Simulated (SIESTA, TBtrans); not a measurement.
## Transport through 4 layers of VN(001) between V(100) leads (relaxed at zero bias, lead layers held)

Which level of theory is enough for the transmission of 4 layers of VN(001) between V(100) leads (relaxed at zero bias, lead layers held)? The current runs along the third cell vector; the first and last atoms are layers of the leads.

Program: SIESTA 5.4.2 and TBtrans 5.4.2. Level of theory: PBE, numerical atomic orbitals (DZP), PseudoDojo norm-conserving files converted to PSML; other levels are named step by step, in the first sound run; inputs show where later runs differ. Results are calculated unless marked as measured.

### Step 1. Starting point

The cell holds 24 atoms: 20 V and 4 N. Its edges and angles: a = 2.990 Å, b = 2.990 Å, c = 32.715 Å, α = 90.0°, β = 90.0°, γ = 90.0°. Regions: left electrode layer, 6 atoms (6 V); scattering region, 12 atoms (8 V and 4 N); right electrode layer, 6 atoms (6 V). The structure's axis is c.

### Step 2. Relaxing the channel

The cell was put together by a script, and a conductance hangs on how the channel binds, so the channel relaxes first, in a cell of fixed length. The input lists the atoms that are held; the electrode layers are among them, since they must match the electrode run.

Contents of RELAX.fdf:

```
SystemLabel RELAX
NumberOfAtoms 24
NumberOfSpecies 2
%block ChemicalSpeciesLabel
  1 23 V
  2 7 N
%endblock ChemicalSpeciesLabel
LatticeConstant 1.0 Ang
%block LatticeVectors
  2.990000 0.000000 0.000000
  0.000000 2.990000 0.000000
  0.000000 0.000000 32.715000
%endblock LatticeVectors
AtomicCoordinatesFormat Ang
%block AtomicCoordinatesAndAtomicSpecies
  0.000000 0.000000 0.747500 1
  1.495000 1.495000 2.242500 1
  0.000000 0.000000 3.737500 1
  1.495000 1.495000 5.232500 1
  0.000000 0.000000 6.727500 1
  1.495000 1.495000 8.222500 1
  0.000000 0.000000 9.717500 1
  1.495000 1.495000 11.212500 1
  1.495000 1.495000 13.312500 2
  0.000000 0.000000 13.312500 1
  0.000000 0.000000 15.342500 2
  1.495000 1.495000 15.342500 1
  1.495000 1.495000 17.372500 2
  0.000000 0.000000 17.372500 1
  0.000000 0.000000 19.402500 2
  1.495000 1.495000 19.402500 1
  0.000000 0.000000 21.502500 1
  1.495000 1.495000 22.997500 1
  0.000000 0.000000 24.492500 1
  1.495000 1.495000 25.987500 1
  0.000000 0.000000 27.482500 1
  1.495000 1.495000 28.977500 1
  0.000000 0.000000 30.472500 1
  1.495000 1.495000 31.967500 1
%endblock AtomicCoordinatesAndAtomicSpecies
XC.Functional GGA
XC.Authors PBE
PAO.BasisSize DZP
PAO.EnergyShift 0.01 Ry
PAO.SplitNorm 0.15
Mesh.Cutoff 200 Ry
ElectronicTemperature 1200 K
Spin non-polarized
MaxSCFIterations 100
SCF.MustConverge false
SCF.DM.Tolerance 0.001
SCF.H.Tolerance 0.01 eV
SCF.Mixer.Method Pulay
SCF.Mixer.Weight 0.1
SCF.Mixer.History 8
WriteMullikenPop 1
%block kgrid.MonkhorstPack
  4 0 0 0.0
  0 4 0 0.0
  0 0 1 0.0
%endblock kgrid.MonkhorstPack
Diag.ParallelOverK true
MD.TypeOfRun Broyden
MD.Steps 14
MD.MaxForceTol 0.1 eV/Ang
MD.MaxDispl 0.15 Ang
Geometry.Must.Converge false
WriteForces true
WriteMDXmol true
%block Geometry.Constraints
  atom [1 -- 6]
  atom [19 -- 24]
%endblock Geometry.Constraints
```

Command:

```sh
$ OMP_NUM_THREADS=1 mpirun -n 4 siesta RELAX.fdf > relax.out
```

The program printed:

```text
[set-up: chosen lines alone; mixer, timer, moment and ruler lines and repeats of a warning are left out throughout]
                           *  WELCOME TO SIESTA  *
reinit: Reading from file RELAX.fdf
reinit: System Label: RELAX
Semicore shell(s) with  8 electrons included in the valence for V
%block PAO.Basis                 # Define Basis set
# WARNING: This information might be incomplete!
V                     5                    # Species label, number of l-shells
 n=3   0   1                         # n, l, Nzeta
   2.705
   1.000
 n=4   0   2                         # n, l, Nzeta
   7.341      5.463
   1.000      1.000
 n=3   1   1                         # n, l, Nzeta
   3.021
   1.000
 n=4   1   1                         # n, l, Nzeta
   7.341
   1.000
 n=3   2   2                         # n, l, Nzeta
   4.839      3.154
   1.000      1.000
N                     2                    # Species label, number of l-shells
 n=2   0   2                         # n, l, Nzeta
   3.944      2.617
   1.000      1.000
 n=2   1   2 P   1                   # n, l, Nzeta, Polarization, NzetaPol
   4.781      3.167
   1.000      1.000
%endblock PAO.Basis
siesta: System type = bulk
initatomlists: Number of atoms, orbitals, and projectors:     24   432   392
redata: Spin configuration                          = none
redata: Mesh Cutoff                                 =   200.0000 Ry
redata: Max. number of SCF Iter                     =      100
Total number of electrons:   280.000000
siesta: k-grid: Number of k-points = 11
  [ 1 -- 6 ]
  [ 19 -- 24 ]
                        Begin Broyden opt. move =      0
Attempting to read DM from file... Failed...
InitMesh: MESH = 30 x 30 x 288 = 259200
InitMesh: Mesh cutoff (required, used) =   200.000   214.187 Ry
[...]
iscf     Eharris(eV)        E_KS(eV)     FreeEng(eV)     dDmax    Ef(eV) dHmax(eV)
   scf:    1   -36524.548404   -39763.078488   -39763.609952  1.730508 -4.672768348.458726
   scf:    2   501582.975139   129445.434837   129444.649105 16.527615-15.073366**********
   scf:    3   -96431.170635   -27340.468510   -27341.688597 16.470536 -4.860664**********
   scf:    4   -15179.332323   -21533.320599   -21534.391003  0.236243 -4.855739**********
   scf:    5   -46796.495809   -40316.918276   -40317.981195  1.665669 -4.939012273.788707
   scf:    6   -36924.405227   -40410.034983   -40410.687746  0.697875 -5.245084242.328657
   scf:    7   -31483.169384   -36686.412791   -36687.123192  0.418252 -5.501208551.556399
   scf:    8   -38838.671273   -37823.384105   -37823.958417  0.200584 -5.735287491.153699
   scf:    9   -40302.954482   -39154.837708   -39155.429854  0.154455 -5.769706400.410643
   scf:   10   -41796.595060   -41095.516509   -41096.255192  0.406081 -5.801278124.297668
   scf:   11   -36688.132078   -39411.000208   -39411.613524  0.397953 -5.757015375.649976
   scf:   12   -37605.045596   -38567.042847   -38567.676445  0.224409 -5.833496450.012103
[... 233 or more further cycles, with the geometry moves between them ...]
   scf:   23   -41290.932945   -41290.933334   -41291.936432  0.000684 -6.143869  0.111745
   scf:   24   -41290.932973   -41290.933384   -41291.936451  0.000884 -6.144876  0.131886
   scf:   25   -41290.933342   -41290.933501   -41291.936620  0.000434 -6.144228  0.024271
   scf:   26   -41290.933368   -41290.933458   -41291.936653  0.000292 -6.144262  0.019545
   scf:   27   -41290.933412   -41290.933440   -41291.936657  0.000160 -6.144467  0.019783
   scf:   28   -41290.933318   -41290.933389   -41291.936660  0.000285 -6.144865  0.023262
   scf:   29   -41290.933364   -41290.933387   -41291.936666  0.000129 -6.144847  0.010277
   scf:   30   -41290.933428   -41290.933416   -41291.936660  0.000098 -6.144757  0.026313
   scf:   31   -41290.933337   -41290.933383   -41291.936667  0.000070 -6.144872  0.011339
   scf:   32   -41290.933254   -41290.933325   -41291.936670  0.000210 -6.145270  0.019555
   scf:   33   -41290.933296   -41290.933314   -41291.936675  0.000071 -6.145332  0.010854
   scf:   34   -41290.933283   -41290.933300   -41291.936676  0.000090 -6.145498  0.003963
SCF Convergence by DM+H criterion
max |DM_out - DM_in|         :     0.0000901535
max |H_out - H_in|      (eV) :     0.0039630792
SCF cycle converged after 34 iterations
[...]
siesta: E_KS(eV) =           -41290.9333
[...]
Max    0.078698    constrained
[...]
outcoor: Relaxed atomic coordinates (Ang):
[...]
siesta: Final energy (eV):
siesta:  Band Struct. =   -9211.984283
siesta:       Kinetic =   17356.497371
siesta:       Hartree =    8156.033599
siesta:         Edftu =       0.000000
siesta:       Eso     =       0.000000
siesta:    Ext. field =       0.000000
siesta:         Exch. =   -6148.927927
siesta:         Corr. =    -411.325083
siesta:     Bulk bias =       0.000000
siesta:   Exch.-corr. =   -6560.253010
siesta:  Ion-electron =  -36226.807959
siesta:       Ion-ion =  -24016.403300
siesta:       Ekinion =       0.000000
siesta: D3 dispersion =       0.000000
siesta:         Total =  -41290.933300
siesta:         Fermi =      -6.145498
siesta: Atomic forces (eV/Ang):
siesta:      1   -0.000000    0.000000   -0.023408
siesta:      2    0.000000   -0.000000    0.030463
siesta:      3   -0.000000   -0.000000   -0.027197
siesta:      4    0.000000    0.000000    0.031818
siesta:      5    0.000000   -0.000000    0.100849
siesta:      6    0.000000    0.000000    0.461600
siesta:      7   -0.000000   -0.000000   -0.031557
siesta:      8    0.000000   -0.000000   -0.070014
siesta:      9    0.000000    0.000000   -0.015636
siesta:     10   -0.000000   -0.000000   -0.073901
siesta:     11   -0.000000   -0.000000    0.001615
siesta:     12    0.000000    0.000000   -0.077647
siesta:     13   -0.000000    0.000000   -0.004471
siesta:     14   -0.000000    0.000000    0.078698
siesta:     15    0.000000    0.000000    0.015728
siesta:     16   -0.000000   -0.000000    0.075455
siesta:     17    0.000000   -0.000000    0.071049
siesta:     18    0.000000    0.000000    0.033011
siesta:     19   -0.000000    0.000000   -0.462173
siesta:     20   -0.000000   -0.000000   -0.101892
siesta:     21   -0.000000   -0.000000   -0.032904
siesta:     22    0.000000   -0.000000    0.026566
siesta:     23    0.000000    0.000000   -0.030332
siesta:     24   -0.000000   -0.000000    0.024076
siesta: ----------------------------------------
siesta:    Tot    0.000000    0.000000   -0.000203
[...]
WARNING: BASIS_ENTHALPY and BASIS_HARRIS_ENTHALPY files are deprecated. They will be removed in future releases.
[...]
Mulliken Atomic Populations:
Atom #   charge [q] valence [e]  Species
     1     0.000429   12.999571  V
     2    -0.000678   13.000678  V
     3     0.001856   12.998144  V
     4    -0.000403   13.000403  V
     5    -0.008265   13.008265  V
     6     0.011571   12.988429  V
     7    -0.018071   13.018071  V
     8     0.195692   12.804308  V
     9    -0.851802    5.851802  N
    10     0.661246   12.338754  V
    11    -0.809698    5.809698  N
    12     0.818179   12.181821  V
    13    -0.809686    5.809686  N
    14     0.818112   12.181888  V
    15    -0.851796    5.851796  N
    16     0.661160   12.338840  V
    17     0.195727   12.804273  V
    18    -0.018029   13.018029  V
    19     0.011661   12.988339  V
    20    -0.008212   13.008212  V
    21    -0.000422   13.000422  V
    22     0.001785   12.998215  V
    23    -0.000754   13.000754  V
    24     0.000398   12.999602  V
--------------------
 Total    -0.000000
[...]
Job completed
Job completed
```

Run time: 8.3 min. Hardware: 4 MPI ranks of Intel Xeon Platinum 8375C at 2.90GHz (Ice Lake), shared host; peak memory 1.1 GiB.

Step by step:

```
step  energy less that of the first step (eV)
   1                                   0.0000
   2                                  -0.1531
   3                                  -0.3690
   4                                  -0.3793
   5                                  -0.4604
```

The atoms that moved most (Å):

```
atom     dx     dy      dz  length
 V12  0.000  0.000  -0.125   0.125
 V14  0.000  0.000   0.125   0.125
 N15  0.000  0.000   0.103   0.103
  N9  0.000  0.000  -0.103   0.103
  V8  0.000  0.000   0.081   0.081
 V17  0.000  0.000  -0.081   0.081
 V18  0.000  0.000  -0.070   0.070
  V7  0.000  0.000   0.070   0.070
```

Final coordinates:

```xyz
24
Lattice="2.9900 0.0000 0.0000 0.0000 2.9900 0.0000 0.0000 0.0000 32.7150" Properties=species:S:1:pos:R:3 pbc="T T T"
V     0.0000    0.0000    0.7475
V     1.4950    1.4950    2.2425
V     0.0000    0.0000    3.7375
V     1.4950    1.4950    5.2325
V     0.0000    0.0000    6.7275
V     1.4950    1.4950    8.2225
V     0.0000    0.0000    9.7873
V     1.4950    1.4950   11.2934
N     1.4950    1.4950   13.2091
V     0.0000    0.0000   13.3298
N     0.0000    0.0000   15.3380
V     1.4950    1.4950   15.2176
N     1.4950    1.4950   17.3772
V     0.0000    0.0000   17.4974
N     0.0000    0.0000   19.5060
V     1.4950    1.4950   19.3852
V     0.0000    0.0000   21.4216
V     1.4950    1.4950   22.9276
V     0.0000    0.0000   24.4925
V     1.4950    1.4950   25.9875
V     0.0000    0.0000   27.4825
V     1.4950    1.4950   28.9775
V     0.0000    0.0000   30.4725
V     1.4950    1.4950   31.9675
```

This step gave:

| Quantity | Value |
| --- | --- |
| free energy | -41291.9367 eV |
| Fermi energy | -6.145 eV |
| orbitals | 432 |
| largest force component on a free atom | 0.07870 eV/Å |
| geometry steps | 6 |

The path lists 5 of the run's 6 geometries; the energy of the last one is missing from the table. From the first geometry to the last the energy changes by -0.459 eV.

### Step 3. Bulk run of the lead

This step: PBE, numerical atomic orbitals (DZP), PseudoDojo norm-conserving files converted to PSML; periodic bulk run (SIESTA 5.4.2).

System of this step: principal layer of the lead. The cell holds 6 atoms: 6 V. Cell: a = 2.990 Å, b = 2.990 Å, c = 8.970 Å, α = 90.0°, β = 90.0°, γ = 90.0°. The structure's axis is c.

The half-infinite leads enter through self-energies, which come from the Hamiltonian of one bulk principal layer. This run also gives the lead's Fermi level, to which the junction is matched.

Contents of ELEC.fdf:

```
SystemLabel ELEC
NumberOfAtoms 6
NumberOfSpecies 2
%block ChemicalSpeciesLabel
  1 23 V
  2 7 N
%endblock ChemicalSpeciesLabel
LatticeConstant 1.0 Ang
%block LatticeVectors
  2.990000 0.000000 0.000000
  0.000000 2.990000 0.000000
  0.000000 0.000000 8.970000
%endblock LatticeVectors
AtomicCoordinatesFormat Ang
%block AtomicCoordinatesAndAtomicSpecies
  0.000000 0.000000 0.747500 1
  1.495000 1.495000 2.242500 1
  0.000000 0.000000 3.737500 1
  1.495000 1.495000 5.232500 1
  0.000000 0.000000 6.727500 1
  1.495000 1.495000 8.222500 1
%endblock AtomicCoordinatesAndAtomicSpecies
XC.Functional GGA
XC.Authors PBE
PAO.BasisSize DZP
PAO.EnergyShift 0.01 Ry
PAO.SplitNorm 0.15
Mesh.Cutoff 300 Ry
ElectronicTemperature 300 K
Spin non-polarized
MaxSCFIterations 200
SCF.MustConverge true
SCF.DM.Tolerance 0.0001
SCF.H.Tolerance 0.001 eV
SCF.Mixer.Method Pulay
SCF.Mixer.Weight 0.05
SCF.Mixer.History 10
WriteMullikenPop 1
%block kgrid.MonkhorstPack
  10 0 0 0.0
  0 10 0 0.0
  0 0 12 0.0
%endblock kgrid.MonkhorstPack
Diag.ParallelOverK true
TS.HS.Save true
TS.DE.Save true
```

Command:

```sh
$ OMP_NUM_THREADS=1 mpirun -n 4 siesta ELEC.fdf > periodic.lead.out
```

The program printed:

```text
[set-up: chosen lines alone; mixer, timer, moment and ruler lines and repeats of a warning are left out throughout]
                           *  WELCOME TO SIESTA  *
reinit: Reading from file ELEC.fdf
reinit: System Label: ELEC
Semicore shell(s) with  8 electrons included in the valence for V
%block PAO.Basis                 # Define Basis set
# WARNING: This information might be incomplete!
V                     5                    # Species label, number of l-shells
 n=3   0   1                         # n, l, Nzeta
   2.705
   1.000
 n=4   0   2                         # n, l, Nzeta
   7.341      5.463
   1.000      1.000
 n=3   1   1                         # n, l, Nzeta
   3.021
   1.000
 n=4   1   1                         # n, l, Nzeta
   7.341
   1.000
 n=3   2   2                         # n, l, Nzeta
   4.839      3.154
   1.000      1.000
N                     2                    # Species label, number of l-shells
 n=2   0   2                         # n, l, Nzeta
   3.944      2.617
   1.000      1.000
 n=2   1   2 P   1                   # n, l, Nzeta, Polarization, NzetaPol
   4.781      3.167
   1.000      1.000
%endblock PAO.Basis
siesta: System type = bulk
initatomlists: Number of atoms, orbitals, and projectors:      6   114   108
redata: Spin configuration                          = none
redata: Mesh Cutoff                                 =   300.0000 Ry
redata: Max. number of SCF Iter                     =      200
Total number of electrons:    78.000000
siesta: k-grid: Number of k-points = 660
Attempting to read DM from file... Failed...
InitMesh: MESH = 32 x 32 x 96 = 98304
InitMesh: Mesh cutoff (required, used) =   300.000   316.563 Ry
[...]
iscf     Eharris(eV)        E_KS(eV)     FreeEng(eV)     dDmax    Ef(eV) dHmax(eV)
   scf:    1   -11959.954222   -12036.269662   -12036.288496  1.303927 -5.269869  7.594590
   scf:    2   -12040.574528   -12038.461755   -12038.480502  0.026254 -5.426381  6.708131
   scf:    3   -12049.135492   -12046.202257   -12046.229291  0.187961 -6.685976  0.128820
   scf:    4   -12046.207005   -12046.207842   -12046.234335  0.006885 -6.641544  0.111483
   scf:    5   -12046.210424   -12046.209485   -12046.236016  0.011800 -6.669120  0.005118
   scf:    6   -12046.209676   -12046.209600   -12046.236062  0.001304 -6.667695  0.010357
   scf:    7   -12046.209608   -12046.209605   -12046.236071  0.000438 -6.670800  0.003048
   scf:    8   -12046.209603   -12046.209604   -12046.236072  0.000046 -6.671212  0.001806
   scf:    9   -12046.209602   -12046.209603   -12046.236072  0.000023 -6.671455  0.001036
mix: Pulay -- inversion failed, > SVD [rank/size] 4 / 8
   scf:   10   -12046.209603   -12046.209603   -12046.236072  0.000048 -6.671125  0.001742
   scf:   11   -12046.209603   -12046.209603   -12046.236072  0.000009 -6.671073  0.001836
   scf:   12   -12046.209600   -12046.209601   -12046.236072  0.000049 -6.671499  0.000579
SCF Convergence by DM+H criterion
max |DM_out - DM_in|         :     0.0000487982
max |H_out - H_in|      (eV) :     0.0005793647
SCF cycle converged after 12 iterations
[...]
siesta: E_KS(eV) =           -12046.2096
[...]
Max    0.000000    constrained
[...]
siesta: Final energy (eV):
siesta:  Band Struct. =   -2677.862416
siesta:       Kinetic =    4985.188847
siesta:       Hartree =    2337.884969
siesta:         Edftu =       0.000000
siesta:       Eso     =       0.000000
siesta:    Ext. field =       0.000000
siesta:         Exch. =   -1753.594208
siesta:         Corr. =    -116.062085
siesta:     Bulk bias =       0.000000
siesta:   Exch.-corr. =   -1869.656294
siesta:  Ion-electron =  -10451.707264
siesta:       Ion-ion =   -7047.919859
siesta:       Ekinion =       0.000000
siesta: D3 dispersion =       0.000000
siesta:         Total =  -12046.209601
siesta:         Fermi =      -6.671499
[...]
WARNING: BASIS_ENTHALPY and BASIS_HARRIS_ENTHALPY files are deprecated. They will be removed in future releases.
[...]
Mulliken Atomic Populations:
Atom #   charge [q] valence [e]  Species
     1    -0.000000   13.000000  V
     2    -0.000000   13.000000  V
     3    -0.000000   13.000000  V
     4     0.000000   13.000000  V
     5     0.000000   13.000000  V
     6     0.000000   13.000000  V
--------------------
 Total     0.000000
[...]
Job completed
Job completed
```

The job ended after 28 s (4 MPI ranks; peak memory 0.78 GiB).

This step gave:

| Property | Result |
| --- | --- |
| free energy | -12046.2361 eV |
| Fermi energy | -6.671 eV |
| orbitals | 114 |
| largest coupling past the next principal layer | 0 eV |

SIESTA lists orbital radii in bohr. The longest on the lead's atoms, 7.34 bohr, is 3.88 Å, so two such orbitals overlap up to 7.77 Å; the nearest atoms of layers two apart are 10.68 Å apart. The projectors of the pseudopotentials let the Hamiltonian reach a little farther than the overlap.

The open system couples each principal layer to its neighbours alone. The stored Hamiltonian has no element past the next layer.

[end of part 1 of 3]

[Logs are printed without paths, hosts, clocks, repeated set-up lines and the standing remarks that a program may print on its own settings, such as how far it seeks lower states.]

[Hosts, paths, dates, database ids (printed as entryN), source tags and the programs' standing remarks are cut or masked in the printed files.]

[The hand estimate by Mott's formula is printed only where it lies within 25 % of the full integral.]
